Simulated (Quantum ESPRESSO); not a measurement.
# 1T-BiTeBr, 1 layer, stepped through biaxial strain, part 8 of 10

Wanted: a table for 1T-BiTeBr, 1 layer against biaxial strain, and what can be fitted to it.

Quantum ESPRESSO 7.5; plane-wave DFT, PBE, GBRV ultrasoft pseudopotentials.

So far. Step 9 (Relaxation with pw.x, -3 %): The relaxation lowers the energy by 8 meV an atom. Step 12 (Relaxing the ions, 3 %): The relaxation lowers the energy by 7 meV an atom.

### 13. SCF with pw.x, 3 %

File m7.scf.in:

```
&control
  prefix = 'm7.scf'
  outdir = './out'
  pseudo_dir = './pseudo'
  calculation = 'scf'
  tprnfor = .true.
  tefield = .true.
  dipfield = .true.
/
&system
  ibrav = 0
  nat = 3
  ntyp = 3
  ecutwfc = 40
  ecutrho = 200
  occupations = 'smearing'
  smearing = 'fd'
  degauss = 0.002
  edir = 3
  emaxpos = 0.97
  eopreg = 0.04
  eamp = 0.0
  nbnd = 18
/
&electrons
  conv_thr = 1e-09
  mixing_beta = 0.4
  electron_maxstep = 120
  mixing_mode = 'plain'
/
ATOMIC_SPECIES
  Br  79.9040  br_pbe_v1.4.uspp.F.UPF
  Bi  208.9804  bi_pbe_v1.uspp.F.UPF
  Te  127.6000  te_pbe_v1.uspp.F.UPF
CELL_PARAMETERS angstrom
  4.47378739730000 0.00000000000000 0.00000000000000
  -2.23689369865000 3.87441353723000 0.00000000000000
  0.00000000000000 0.00000000000000 18.11082310000000
ATOMIC_POSITIONS crystal
  Br  0.666666666700 0.333333333300 0.402871429700
  Bi  0.000000000000 0.000000000000 0.499409519600
  Te  0.333333333300 0.666666666700 0.592678649900
K_POINTS automatic
  12 12 1 0 0 0
```

Started as:

```console
> OMP_NUM_THREADS=1 mpirun -n 4 pw.x -nk 4 -in m7.scf.in > m7.scf.out
```

Log:

```text
[banner, memory and clock lines left out]
Program PWSCF v.7.5 starts
[...]
number of electrons       =        28.00
     number of Kohn-Sham states=           18
     kinetic-energy cutoff     =      40.0000  Ry
     charge density cutoff     =     200.0000  Ry
[...]
number of k points=    74  Fermi-Dirac smearing, width (Ry)=  0.0020
[...]
Dense  grid:   100913 G-vectors     FFT dimensions: (  40,  40, 160)
[...]
negative rho (up, down):  4.748E-02 0.000E+00
[...]
Starting wfcs are   17 randomized atomic wfcs +    1 random wfcs
[...]
negative rho (up, down):  4.505E-02 0.000E+00
[...]
estimated scf accuracy    <       0.38979962 Ry
[...]
negative rho (up, down):  4.540E-02 0.000E+00
[...]
estimated scf accuracy    <       0.93667568 Ry
[...]
negative rho (up, down):  4.541E-02 0.000E+00
[...]
estimated scf accuracy    <       0.20655106 Ry
[...]
negative rho (up, down):  4.538E-02 0.000E+00
[...]
estimated scf accuracy    <       0.00774583 Ry
[...]
negative rho (up, down):  4.560E-02 0.000E+00
[...]
estimated scf accuracy    <       0.00088418 Ry
[...]
negative rho (up, down):  4.561E-02 0.000E+00
[...]
estimated scf accuracy    <       0.00035291 Ry
[...]
negative rho (up, down):  4.562E-02 0.000E+00
[...]
estimated scf accuracy    <       0.00003225 Ry
[...]
negative rho (up, down):  4.562E-02 0.000E+00
[...]
estimated scf accuracy    <       0.00001230 Ry
[...]
negative rho (up, down):  4.562E-02 0.000E+00
[...]
estimated scf accuracy    <       0.00000108 Ry
[...]
negative rho (up, down):  4.562E-02 0.000E+00
[...]
estimated scf accuracy    <       0.00000019 Ry
[...]
negative rho (up, down):  4.562E-02 0.000E+00
[...]
estimated scf accuracy    <       0.00000002 Ry
[...]
negative rho (up, down):  4.562E-02 0.000E+00
[...]
Total length         32.8555 bohr
[...]
estimated scf accuracy    <          2.8E-09 Ry
[...]
negative rho (up, down):  4.562E-02 0.000E+00
[...]
Computed dipole along edir(3) :
        Dipole                0.1286 Ry au,          0.3269 Debye
        Dipole field          0.0008 Ry au,
        Potential amp.       -0.0501 Ry
        Total length         32.8555 bohr
[...]
the Fermi energy is    -1.8590 ev
!    total energy              =    -258.72631921 Ry
     estimated scf accuracy    <          3.4E-10 Ry
     smearing contrib. (-TS)   =      -0.00000000 Ry
     internal energy E=F+TS    =    -258.72631921 Ry
[...]
one-electron contribution =    -579.40299706 Ry
     hartree contribution      =     295.34053183 Ry
     xc contribution           =    -105.07810480 Ry
     ewald contribution        =     130.41415269 Ry
     electric field correction =       0.00009814 Ry
     convergence has been achieved in  13 iterations
     negative rho (up, down):  4.562E-02 0.000E+00
[...]
Total force =     0.000925     Total SCF correction =     0.000094
[...]
```

It took 69 s on 4 MPI ranks of Arm Neoverse V2, shared host; peak memory 0.85 GiB; 4.6 min of CPU time.

This step gave:

| Item | Value |
| --- | --- |
| free energy | -3520.1509 eV |
| Fermi energy | -1.859 eV |
| dipole along the normal | 0.06806 e·Å |
| valence top, on the run's zero | -2.562 eV |
| conduction bottom, on the run's zero | -1.170 eV |
| gap by band count | 1.392 eV |

### 14. Ground state, 3 %

Level of this step: plane-wave DFT, PBE, PseudoDojo fully relativistic norm-conserving pseudopotentials (Quantum ESPRESSO 7.5).

File m7.soc.in:

```
&control
  prefix = 'm7.soc'
  outdir = './out'
  pseudo_dir = './pseudo'
  calculation = 'scf'
  tprnfor = .true.
/
&system
  ibrav = 0
  nat = 3
  ntyp = 3
  ecutwfc = 68
  ecutrho = 272
  occupations = 'smearing'
  smearing = 'fd'
  degauss = 0.002
  noncolin = .true.
  lspinorb = .true.
  nbnd = 44
/
&electrons
  conv_thr = 1e-07
  mixing_beta = 0.4
  electron_maxstep = 120
  mixing_mode = 'plain'
/
ATOMIC_SPECIES
  Br  79.9040  Br.dojo-fr-pbe-0.4-standard.upf
  Bi  208.9804  Bi.dojo-fr-pbe-0.4-standard.upf
  Te  127.6000  Te.dojo-fr-pbe-0.4-standard.upf
CELL_PARAMETERS angstrom
  4.47378739730000 0.00000000000000 0.00000000000000
  -2.23689369865000 3.87441353723000 0.00000000000000
  0.00000000000000 0.00000000000000 18.11082310000000
ATOMIC_POSITIONS crystal
  Br  0.666666666700 0.333333333300 0.402871429700
  Bi  0.000000000000 0.000000000000 0.499409519600
  Te  0.333333333300 0.666666666700 0.592678649900
K_POINTS automatic
  6 6 1 0 0 0
```

Started as:

```console
> OMP_NUM_THREADS=1 mpirun -n 4 pw.x -nk 2 -in m7.soc.in > m7.soc.out
```

Log:

```text
[banner, memory and clock lines left out]
Program PWSCF v.7.5 starts
[...]
Message from routine setup:
[...]
number of electrons       =        38.00
     number of Kohn-Sham states=           44
     kinetic-energy cutoff     =      68.0000  Ry
     charge density cutoff     =     272.0000  Ry
[...]
number of k points=     7  Fermi-Dirac smearing, width (Ry)=  0.0020
[...]
Dense  grid:   160475 G-vectors     FFT dimensions: (  45,  45, 180)
[...]
negative rho (up, down):  6.228E-05 0.000E+00
     Starting wfcs are   44 randomized atomic wfcs
[...]
negative rho (up, down):  3.220E-05 0.000E+00
[...]
estimated scf accuracy    <       0.09737373 Ry
[...]
negative rho (up, down):  2.199E-05 0.000E+00
[...]
estimated scf accuracy    <       0.03360161 Ry
[...]
negative rho (up, down):  1.675E-05 0.000E+00
[...]
estimated scf accuracy    <       0.03269294 Ry
[...]
negative rho (up, down):  3.946E-06 0.000E+00
[...]
estimated scf accuracy    <       0.00191814 Ry
[...]
negative rho (up, down):  3.229E-07 0.000E+00
[...]
estimated scf accuracy    <       0.00026500 Ry
[...]
estimated scf accuracy    <       0.00002712 Ry
[...]
estimated scf accuracy    <       0.00000241 Ry
[...]
estimated scf accuracy    <       0.00000051 Ry
[...]
the Fermi energy is    -1.6920 ev
!    total energy              =    -404.98118795 Ry
     estimated scf accuracy    <       0.00000003 Ry
     smearing contrib. (-TS)   =      -0.00000001 Ry
     internal energy E=F+TS    =    -404.98118794 Ry
[...]
one-electron contribution =   -1080.09423660 Ry
     hartree contribution      =     543.93388133 Ry
     xc contribution           =    -102.55048462 Ry
     ewald contribution        =     233.72965195 Ry
     convergence has been achieved in   9 iterations
[...]
Total force =     0.005168     Total SCF correction =     0.000885
[...]
```

It took 63 s on 4 MPI ranks; peak memory 1.2 GiB.

Read from the output:

```
free energy                          : -5510.0498 eV
Fermi energy                         : -1.692 eV
valence top, on the run's zero       : -2.072 eV
conduction bottom, on the run's zero : -1.343 eV
gap by band count                    : 0.7288 eV
```

(Part 8 of 10 ends here.)

[Logs are printed without paths, hosts, clocks, repeated set-up lines and the standing remarks that a program may print on its own settings, such as how far it seeks lower states.]

[Hosts, paths, dates, database ids (printed as entryN), source tags and the programs' standing remarks are cut or masked in the printed files.]

[Maps of the electrostatic potential energy from the unnamed code leave out the sawtooth potential of an applied field or a dipole correction, so their vacuum need not be flat; planar profiles and work functions include it.]
